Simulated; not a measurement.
# Calculated records

```
Honeycomb BeS monolayer in a perpendicular field
1.0
     3.44078    0.00000    0.00000
    -1.72039    2.97980    0.00000
     0.00000    0.00000   18.00000
S Be
1 1
Direct
  0.66667 0.33333 0.50000
  0.33333 0.66667 0.50000
# method: plane-wave DFT, PBE-D3(BJ), built-in PAW (and 1 further level or step)
# program: unnamed code
# settings of one run: cutoff 420 eV, 18×18×1 k-mesh, smearing width 0.02585 eV, 1 layers, stack honeycomb BeS monolayer
# cost: 4 runs, 31 s in all on 2 threads of Intel Xeon at 2.70GHz, shared host (the runs of this entry)
# notes: The program’s warnings: xc potential rough in thin density. Semilocal functionals give gaps that are too small, and excitons are not included.
# gap without field: 4.48 eV
# ionisation energy, upper face: 6.42 eV
# electron affinity, upper face: 1.95 eV
# equivalent conductor thickness, atoms held: 2.51 Å
```

[Logs are printed without paths, hosts, clocks, repeated set-up lines and the standing remarks that a program may print on its own settings, such as how far it seeks lower states.]

[Hosts, paths, dates, database ids (printed as entryN), source tags and the programs' standing remarks are cut or masked in the printed files.]

[Maps of the electrostatic potential energy from the program leave out the sawtooth potential of an applied field or a dipole correction, so their vacuum need not be flat; planar profiles and work functions include it.]
